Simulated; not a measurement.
Computed results, one entry a study.

### Ca3SiS (model cell, started as antiperovskite): phonons and vibrational spectra

It takes space group Pm-3m (No. 221, cubic). Conventional cell: a = 5.168 Å, b = 5.168 Å, c = 5.168 Å, α = 90.00°, β = 90.00°, γ = 90.00°. Nearest to Si lie 12 Ca at 3.65 Å. Nearest to S lie 6 Ca at 2.58 Å. Nearest to Ca lie 2 S at 2.58 Å and 8 Ca at 3.65 Å and 4 Si at 3.65 Å. Farther neighbours and most contacts between anions are not listed.

```
Si S Ca
1.0
     5.16803    0.00000    0.00000
     0.00000    5.16803    0.00000
     0.00000    0.00000    5.16803
Si S Ca
1 1 3
Direct
  0.00000 0.00000 0.00000
  0.50000 0.50000 0.50000
  0.50000 0.50000 0.00000
  0.50000 0.00000 0.50000
  0.00000 0.50000 0.50000
```

```
method                                                  : DFT PBEsol, scalar-relativistic, plane waves, PAW; PAW set soft_1
program                                                 : unnamed code
settings of one run                                     : cutoff 420 eV, 8×8×8 k-mesh, 2×2×2 q-mesh, Methfessel-Paxton occupations, smearing width 0.2 eV, PAW set soft 1
cost                                                    : 5 runs, 3 min in all on 8 threads of Arm Neoverse V2, shared host (the runs of this entry)
notes                                                   : The structure was built from a prototype and need not be the compound’s stable phase. The program’s warnings: eigensolver not converged and vibrations at or below zero. With no gap, or one that is small against the smearing, the frequencies hang on the k mesh and the smearing, most of all near Kohn anomalies. In this run the field response is not settled by the k meshes in reach, so its dielectric tensor, Born charges and longitudinal modes are rough. The PAW files were made for PBE and serve the other functionals too. A phonon run warned that its eigensolver left some bands unconverged in a pass. [rest of the remark cut]
space group after relaxation (within 0.01 Å)            : Pm-3m
volume per atom                                         : 27.6 Å³
gap on the k-mesh                                       : 0.0252 eV
highest optical mode at the zone centre (no LO-TO term) : 401 cm⁻¹
lowest optical zone-centre mode                         : -78.8 cm⁻¹
lowest mode on the q mesh (acoustic modes at Γ apart)   : -107 cm⁻¹
highest frequency on the path or at a solved wavevector : 410 cm⁻¹
imaginary modes on the 2×2×2 q mesh                     : yes
```

Modes are clearly imaginary (beyond 10i cm⁻¹) at 4 of the 4 irreducible wavevectors, most at q = (0, -0.5, -0.5) (106.5i cm⁻¹), so this structure is not a minimum of the energy. The optical modes at Γ span -79 to 401 cm⁻¹ (negative means imaginary).

[Logs are printed without paths, hosts, clocks, repeated set-up lines and the standing remarks that a program may print on its own settings, such as how far it seeks lower states.]

[Hosts, paths, dates, database ids (printed as entryN), source tags and the programs' standing remarks are cut or masked in the printed files.]
